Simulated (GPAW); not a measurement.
**1T-ZrSSe monolayer in an electric field**

Aim: the dipole that a field along the normal induces in 1T-ZrSSe monolayer.

Program: GPAW 26.7.0. Level of theory: GPAW, PAW setups; layer in a repeated cell with vacuum, relaxation of atoms and in-plane cell, in the first sound run; inputs show where later runs differ. Results are calculated unless marked as measured.

Report form: the programs' logs are mostly left out.

### Step 1. Set-up

The cell holds 3 atoms: 1 Se, 1 Zr and 1 S. Cell: a = 3.740 Å, b = 3.740 Å, c = 19.302 Å, α = 90.0°, β = 90.0°, γ = 120.0°. Vacuum lies along c.

Coordinates:

```cif
data_structure
_symmetry_space_group_name_H-M 'P 1'
_symmetry_Int_Tables_number 1
_cell_length_a 3.7400
_cell_length_b 3.7400
_cell_length_c 19.3023
_cell_angle_alpha 90.000
_cell_angle_beta 90.000
_cell_angle_gamma 120.000
_cell_volume 233.82
loop_
_atom_site_label
_atom_site_type_symbol
_atom_site_fract_x
_atom_site_fract_y
_atom_site_fract_z
_atom_site_occupancy
Se1 Se 0.66667 0.33333 0.41446 1
Zr2 Zr 0.00000 0.00000 0.50640 1
S3 S 0.33333 0.66667 0.58554 1
```

### Step 2. Relaxing the atoms

Forces are removed first; all later runs use this geometry.

run.py reads:

```python
import json
import numpy as np
from ase import Atoms
from ase.filters import FrechetCellFilter
from ase.optimize import BFGS
from gpaw import GPAW, PW

slab = Atoms(
    ['Se', 'Zr', 'S'],
    positions=[
        [1.87000, 1.07965, 8.00000],
        [0.00000, 0.00000, 9.77468],
        [-0.00000, 2.15929, 11.30226]],
    cell=[[3.74, 0.0, 0.0], [-1.87, 3.23894, 0.0], [0.0, 0.0, 19.3023]],
    pbc=[True, True, True])

slab.calc = GPAW(mode=PW(600), xc='PBE', kpts={'size': (9, 9, 1), 'gamma': True},
                 occupations={'name': 'fermi-dirac', 'width': 0.05}, nbands='160%',
                 convergence={'density': 1e-05}, maxiter=200,
                 symmetry={'tolerance': 1e-3}, txt='slab.txt')
result = {}
# The in-plane cell is free; stress needs a cell that repeats along all three vectors
path = []
opt = BFGS(FrechetCellFilter(slab, mask=[1, 1, 0, 0, 0, 1]), maxstep=0.2)
opt.attach(lambda: path.append((slab.get_potential_energy(), slab.positions.tolist(), slab.get_forces().tolist())))
result['relaxed'] = bool(opt.run(fmax=0.02, steps=45))
result['path'] = path
result['cell'] = slab.cell.tolist()
print('in-plane lattice', slab.cell.cellpar().round(4)[[0, 1, 5]])
energy = slab.get_potential_energy()
fermi = slab.calc.get_fermi_level()
v = slab.calc.get_electrostatic_potential().mean((0, 1)) - fermi
n = slab.calc.get_pseudo_density().mean((0, 1))
L = slab.cell[2, 2]
z = np.arange(len(v)) * L / len(v)
low, high = slab.positions[:, 2].min(), slab.positions[:, 2].max()
below, above = np.interp([low - 5.8, high + 5.8], z, v)
slopes = [np.interp(x, z, np.gradient(v, z)) for x in (low - 5.8, high + 5.8)]
eps = np.array([[slab.calc.get_eigenvalues(k, s) for k in range(len(slab.calc.get_ibz_k_points()))]
                for s in range(slab.calc.get_number_of_spins())]) - fermi
top, bottom = eps[eps < 0].max(), eps[eps > 0].min()
dipole = slab.get_dipole_moment()[2]
print(f'energy {energy:.4f} eV, Fermi level {fermi:.4f} eV, dipole {dipole:.5f} e A')
print(f'potential 5.8 A off the faces, from the Fermi level: lower {below:.4f} eV, upper {above:.4f} eV')
print(f'slope of the potential there: lower {slopes[0]:.5f}, upper {slopes[1]:.5f} eV/A')
print(f'nearest levels on the mesh: {top:.4f} and {bottom:.4f} eV')
print('magnetic moment', round(slab.get_magnetic_moment(), 3))
result.update(energy=energy, fermi=fermi, dipole=dipole, below=below, above=above, slopes=slopes, edges=[top, bottom],
              z=z.tolist(), v=v.tolist(), n=n.tolist(), positions=slab.positions.tolist(),
              forces=slab.get_forces(apply_constraint=False).tolist(), moments=slab.get_magnetic_moments().tolist())
json.dump(result, open('result.json', 'w'))
```

Started as:

```bash
$ OMP_NUM_THREADS=1 OPENBLAS_NUM_THREADS=1 python run.py
```

Run time: 6.6 min. Hardware: 1 thread of Arm Neoverse V1, shared host; peak memory 0.37 GiB.

This step gave:

```
dipole along the normal                    : 0.004183 e·Å
levels nearest the Fermi level on the mesh : -0.3470, 0.4049 eV from the Fermi level
```

The electrostatic potential energy of an electron (without an applied field's), less the Fermi level, planar mean by z:

z (Å), electrostatic potential energy of an electron (without an applied field's), less the Fermi level, planar mean (eV) and a bar from the least value:
```
        0        5.5 ##############################
        1        5.5 ##############################
        2        5.5 ##############################
        3        5.5 ##############################
        4        5.5 ##############################
        5        5.5 ##############################
        6        5.5 ##############################
        7        4.1 ############################
        8      -13.1 ##
        9       -4.9 ##############
       10      -14.6 
       11      -12.1 ####
       12        2.7 ##########################
       13        5.4 ##############################
       14        5.5 ##############################
       15        5.5 ##############################
       16        5.5 ##############################
       17        5.5 ##############################
       18        5.5 ##############################
       19        5.5 ##############################
```

The pseudo valence density, planar mean by z:

```csv
z (Å),"pseudo valence density, planar mean (e/Å³)"
4,8.1e-6
5,1.6e-4
6,0.00341
7,0.0711
8,0.228
9,0.346
10,0.768
11,0.357
12,0.140
13,0.00664
14,2.8e-4
15,1.2e-5
```

The relaxation lowered the energy of the cell by 0.192 eV (energies extrapolated to zero smearing; the optimiser's log prints free energies). The largest force left on a free atom is 0.0072 eV/Å.

### Step 3. Plane waves, PBE

With the geometry fixed, the planar mean of the potential gives the vacuum level on each side.

This step: GPAW, PAW setups; slab in vacuum (GPAW 26.7.0).

The cell differs from the one that the last finished run ended in (c 19.302 → 19.025 Å).

run.py, as its differences from that of step 2:

```diff
@@ -3,4 +3,2 @@
 from ase import Atoms
-from ase.filters import FrechetCellFilter
-from ase.optimize import BFGS
 from gpaw import GPAW, PW
@@ -10,21 +8,14 @@
     positions=[
-        [1.87000, 1.07965, 8.00000],
-        [0.00000, 0.00000, 9.77468],
-        [-0.00000, 2.15929, 11.30226]],
-    cell=[[3.74, 0.0, 0.0], [-1.87, 3.23894, 0.0], [0.0, 0.0, 19.3023]],
-    pbc=[True, True, True])
+        [1.86835, 1.07870, 8.00000],
+        [-0.00000, -0.00000, 9.63753],
+        [0.00000, 2.15739, 11.02499]],
+    cell=[[3.73671, 0.0, 0.0], [-1.86835, 3.23609, 0.0], [0.0, 0.0, 19.025]],
+    pbc=[True, True, False])
 
-slab.calc = GPAW(mode=PW(600), xc='PBE', kpts={'size': (9, 9, 1), 'gamma': True},
+slab.calc = GPAW(mode=PW(400), xc='PBE', kpts={'size': (9, 9, 1), 'gamma': True},
                  occupations={'name': 'fermi-dirac', 'width': 0.05}, nbands='160%',
                  convergence={'density': 1e-05}, maxiter=200,
+                 poissonsolver={'dipolelayer': 'xy'},
                  symmetry={'tolerance': 1e-3}, txt='slab.txt')
 result = {}
-# The in-plane cell is free; stress needs a cell that repeats along all three vectors
-path = []
-opt = BFGS(FrechetCellFilter(slab, mask=[1, 1, 0, 0, 0, 1]), maxstep=0.2)
-opt.attach(lambda: path.append((slab.get_potential_energy(), slab.positions.tolist(), slab.get_forces().tolist())))
-result['relaxed'] = bool(opt.run(fmax=0.02, steps=45))
-result['path'] = path
-result['cell'] = slab.cell.tolist()
-print('in-plane lattice', slab.cell.cellpar().round(4)[[0, 1, 5]])
 energy = slab.get_potential_energy()
```

It took 41 s on 1 thread; peak memory 0.19 GiB.

This step gave:

| Item | Value |
| --- | --- |
| dipole along the normal | 0.003129 e·Å |
| levels nearest the Fermi level on the mesh | -0.3465, 0.4045 eV from the Fermi level |
| upper work function | 5.498 eV |
| lower work function | 5.544 eV |
| upper ionisation energy | 5.845 eV |

Electrostatic potential energy of an electron (without an applied field's), less the Fermi level, planar mean against z:

z (Å), electrostatic potential energy of an electron (without an applied field's), less the Fermi level, planar mean (eV) and a bar from the least value:
```
      0.0        5.5 ##############################
      0.5        5.5 ##############################
      1.0        5.5 ##############################
      1.5        5.5 ##############################
      2.0        5.5 ##############################
      2.5        5.5 ##############################
      3.0        5.5 ##############################
      3.5        5.5 ##############################
      4.0        5.5 ##############################
      4.5        5.5 ##############################
      5.0        5.5 ##############################
      5.5        5.5 ##############################
      6.0        5.4 ##############################
      6.5        5.1 #############################
      7.0        3.4 ###########################
      7.5       -3.3 #################
      8.0      -14.7 #
      8.5       -6.4 #############
      9.0       -6.4 #############
      9.5      -15.7 
     10.0      -12.0 #####
     10.5       -7.0 ############
     11.0      -13.3 ###
     11.5       -2.5 ###################
     12.0        3.7 ###########################
     12.5        5.1 #############################
     13.0        5.4 ##############################
     13.5        5.5 ##############################
     14.0        5.5 ##############################
     14.5        5.5 ##############################
     15.0        5.5 ##############################
     15.5        5.5 ##############################
     16.0        5.5 ##############################
     16.5        5.5 ##############################
     17.0        5.5 ##############################
     17.5        5.5 ##############################
     18.0        5.5 ##############################
     18.5        5.5 ##############################
```

The pseudo valence density, planar mean by z:

z (Å), pseudo valence density, planar mean (e/Å³) and a bar from the least value:
```
     0.00      0.000 
     0.42      0.000 
     1.06      0.000 
     1.48      0.000 
     2.11      0.000 
     2.54      0.000 
     2.96      0.000 
     3.59      0.000 
     4.02      0.000 
     4.65      0.000 
     5.07      0.000 
     5.50      0.001 
     6.13      0.008 
     6.55      0.028 #
     7.19      0.164 ######
     7.61      0.311 ###########
     8.03      0.188 ######
     8.67      0.347 ############
     9.09      0.418 ##############
     9.72      0.883 ##############################
    10.15      0.494 #################
    10.78      0.383 #############
    11.20      0.319 ###########
    11.63      0.232 ########
    12.26      0.044 #
    12.68      0.011 
    13.32      0.001 
    13.74      0.000 
    14.16      0.000 
    14.80      0.000 
    15.22      0.000 
    15.85      0.000 
    16.28      0.000 
    16.70      0.000 
    17.33      0.000 
    17.76      0.000 
    18.39      0.000 
    18.81      0.000
```

The layer is gapped, so the Fermi level lies somewhere inside the gap, set by smearing and numerics, and these work functions are no property of the material; the band edges below the vacuum level are. The potential is flat to 2.9e-5 eV/Å where it is read, so the vacuum is wide enough.

### Step 4. Field on

A uniform field along the normal polarises the slab; the atoms stay fixed, so this is the electronic response alone.

run.py, as its differences from that of step 3:

```diff
@@ -4,2 +4,3 @@
 from gpaw import GPAW, PW
+from gpaw.external import ConstantElectricField
 
@@ -18,2 +19,3 @@
                  poissonsolver={'dipolelayer': 'xy'},
+                 external=ConstantElectricField(-0.2, [0, 0, 1]),
                  symmetry={'tolerance': 1e-3}, txt='slab.txt')
```

Elapsed: 1.7 min, on 1 thread; peak memory 0.28 GiB.

This step gave:

```
dipole along the normal                                         : -0.06317 e·Å
levels nearest the Fermi level on the mesh                      : -0.3418, 0.3997 eV from the Fermi level
potential below the slab, the applied field's own ramp left out : 5.038 eV from the Fermi level
potential above the slab, the applied field's own ramp left out : 5.983 eV from the Fermi level
```

Table of electrostatic potential energy of an electron (without an applied field's), less the Fermi level, planar mean by z:

```csv
z (Å),"electrostatic potential energy of an electron (without an applied field's), less the Fermi level, planar mean (eV)"
0.0,5.51
0.5,5.04
1.0,5.04
1.5,5.04
2.0,5.04
2.5,5.04
3.0,5.04
3.5,5.04
4.0,5.04
4.5,5.04
5.0,5.03
5.5,5.02
6.0,4.95
6.5,4.60
7.0,2.98
7.5,-3.69
8.0,-15.0
8.5,-6.58
9.0,-6.49
9.5,-15.7
10.0,-11.9
10.5,-6.86
11.0,-13.1
11.5,-2.17
12.0,4.12
12.5,5.60
13.0,5.90
13.5,5.97
14.0,5.98
14.5,5.98
15.0,5.98
15.5,5.98
16.0,5.98
16.5,5.98
17.0,5.98
17.5,5.98
18.0,5.98
18.5,5.98
```

Force by atom:

```csv
atom,x (eV/Å),y (eV/Å),z (eV/Å),size
Se1,0.0000,-0.0001,0.0200,0.0200
Zr2,0.0000,0.0000,-0.0633,0.0633
S3,0.0000,0.0000,0.0432,0.0432
```

The dipole is now -0.0632 e Å, against 0.0031 in the run without a field.

### Step 5. Field on

run.py, as its differences from that of step 4:

```diff
@@ -19,3 +19,3 @@
                  poissonsolver={'dipolelayer': 'xy'},
-                 external=ConstantElectricField(-0.2, [0, 0, 1]),
+                 external=ConstantElectricField(-0.1, [0, 0, 1]),
                  symmetry={'tolerance': 1e-3}, txt='slab.txt')
```

Wall time 1.7 min (1 thread); peak memory 0.28 GiB.

Numbers from this step:

```
dipole along the normal                                         : -0.03005 e·Å
levels nearest the Fermi level on the mesh                      : -0.3441, 0.4020 eV from the Fermi level
potential below the slab, the applied field's own ramp left out : 5.290 eV from the Fermi level
potential above the slab, the applied field's own ramp left out : 5.740 eV from the Fermi level
```

Electrostatic potential energy of an electron (without an applied field's), less the Fermi level, planar mean against z:

z (Å), electrostatic potential energy of an electron (without an applied field's), less the Fermi level, planar mean (eV) and a bar from the least value:
```
        0        5.5 ##############################
        1        5.3 #############################
        2        5.3 #############################
        3        5.3 #############################
        4        5.3 #############################
        5        5.3 #############################
        6        5.2 #############################
        7        3.2 ##########################
        8      -14.8 
        9       -6.4 ############
       10      -11.9 ####
       11      -13.2 ##
       12        3.9 ###########################
       13        5.7 ##############################
       14        5.7 ##############################
       15        5.7 ##############################
       16        5.7 ##############################
       17        5.7 ##############################
       18        5.7 ##############################
```

The dipole is now -0.0301 e Å, against 0.0031 in the run without a field.

### Step 6. In a field

run.py, as its differences from that of step 5:

```diff
@@ -19,3 +19,3 @@
                  poissonsolver={'dipolelayer': 'xy'},
-                 external=ConstantElectricField(-0.1, [0, 0, 1]),
+                 external=ConstantElectricField(-0.05, [0, 0, 1]),
                  symmetry={'tolerance': 1e-3}, txt='slab.txt')
```

It took 1.8 min on 1 thread; peak memory 0.28 GiB.

Electrostatic potential energy of an electron (without an applied field's), less the Fermi level, planar mean against z:

```csv
z (Å),"electrostatic potential energy of an electron (without an applied field's), less the Fermi level, planar mean (eV)"
0.0,5.52
0.5,5.42
1.0,5.42
1.5,5.42
2.0,5.42
2.5,5.42
3.0,5.42
3.5,5.42
4.0,5.42
4.5,5.42
5.0,5.41
5.5,5.40
6.0,5.32
6.5,4.96
7.0,3.31
7.5,-3.41
8.0,-14.8
8.5,-6.44
9.0,-6.42
9.5,-15.7
10.0,-12.0
10.5,-7.00
11.0,-13.3
11.5,-2.45
12.0,3.80
12.5,5.25
13.0,5.54
13.5,5.60
14.0,5.62
14.5,5.62
15.0,5.62
15.5,5.62
16.0,5.62
16.5,5.62
17.0,5.62
17.5,5.62
18.0,5.62
18.5,5.62
```

### Step 7. Field on

run.py, as its differences from that of step 6:

```diff
@@ -19,3 +19,3 @@
                  poissonsolver={'dipolelayer': 'xy'},
-                 external=ConstantElectricField(-0.05, [0, 0, 1]),
+                 external=ConstantElectricField(0.05, [0, 0, 1]),
                  symmetry={'tolerance': 1e-3}, txt='slab.txt')
```

Elapsed: 1.9 min, on 1 thread; peak memory 0.28 GiB.

### Step 8. In a field

run.py, as its differences from that of step 7:

```diff
@@ -19,3 +19,3 @@
                  poissonsolver={'dipolelayer': 'xy'},
-                 external=ConstantElectricField(0.05, [0, 0, 1]),
+                 external=ConstantElectricField(0.1, [0, 0, 1]),
                  symmetry={'tolerance': 1e-3}, txt='slab.txt')
```

It took 2.7 min on 1 thread; peak memory 0.28 GiB.

The dipole is now 0.0362 e Å, against 0.0031 in the run without a field.

### Step 9. In a field

run.py, as its differences from that of step 8:

```diff
@@ -19,3 +19,3 @@
                  poissonsolver={'dipolelayer': 'xy'},
-                 external=ConstantElectricField(0.1, [0, 0, 1]),
+                 external=ConstantElectricField(0.2, [0, 0, 1]),
                  symmetry={'tolerance': 1e-3}, txt='slab.txt')
```

The job ended after 3.5 min (1 thread; peak memory 0.28 GiB).

Electrostatic potential energy of an electron (without an applied field's), less the Fermi level, planar mean against z:

z (Å), electrostatic potential energy of an electron (without an applied field's), less the Fermi level, planar mean (eV) and a bar from the least value:
```
      0.0        5.5 #############################
      0.5        6.1 ##############################
      1.0        6.1 ##############################
      1.5        6.1 ##############################
      2.0        6.1 ##############################
      2.5        6.1 ##############################
      3.0        6.1 ##############################
      3.5        6.1 ##############################
      4.0        6.1 ##############################
      4.5        6.1 ##############################
      5.0        6.0 ##############################
      5.5        6.0 ##############################
      6.0        5.9 ##############################
      6.5        5.6 #############################
      7.0        3.9 ###########################
      7.5       -2.9 ##################
      8.0      -14.4 ##
      8.5       -6.2 #############
      9.0       -6.3 #############
      9.5      -15.7 
     10.0      -12.1 #####
     10.5       -7.2 ############
     11.0      -13.6 ###
     11.5       -2.9 ##################
     12.0        3.3 ##########################
     12.5        4.7 ############################
     13.0        4.9 ############################
     13.5        5.0 #############################
     14.0        5.0 #############################
     14.5        5.0 #############################
     15.0        5.0 #############################
     15.5        5.0 #############################
     16.0        5.0 #############################
     16.5        5.0 #############################
     17.0        5.0 #############################
     17.5        5.0 #############################
     18.0        5.0 #############################
     18.5        5.0 #############################
```

The dipole is now 0.0693 e Å, against 0.0031 in the run without a field.

(Continued in part 2 of 2.)

[Logs are printed without paths, hosts, clocks, repeated set-up lines and the standing remarks that a program may print on its own settings, such as how far it seeks lower states.]

[Hosts, paths, dates, database ids (printed as entryN), source tags and the programs' standing remarks are cut or masked in the printed files.]
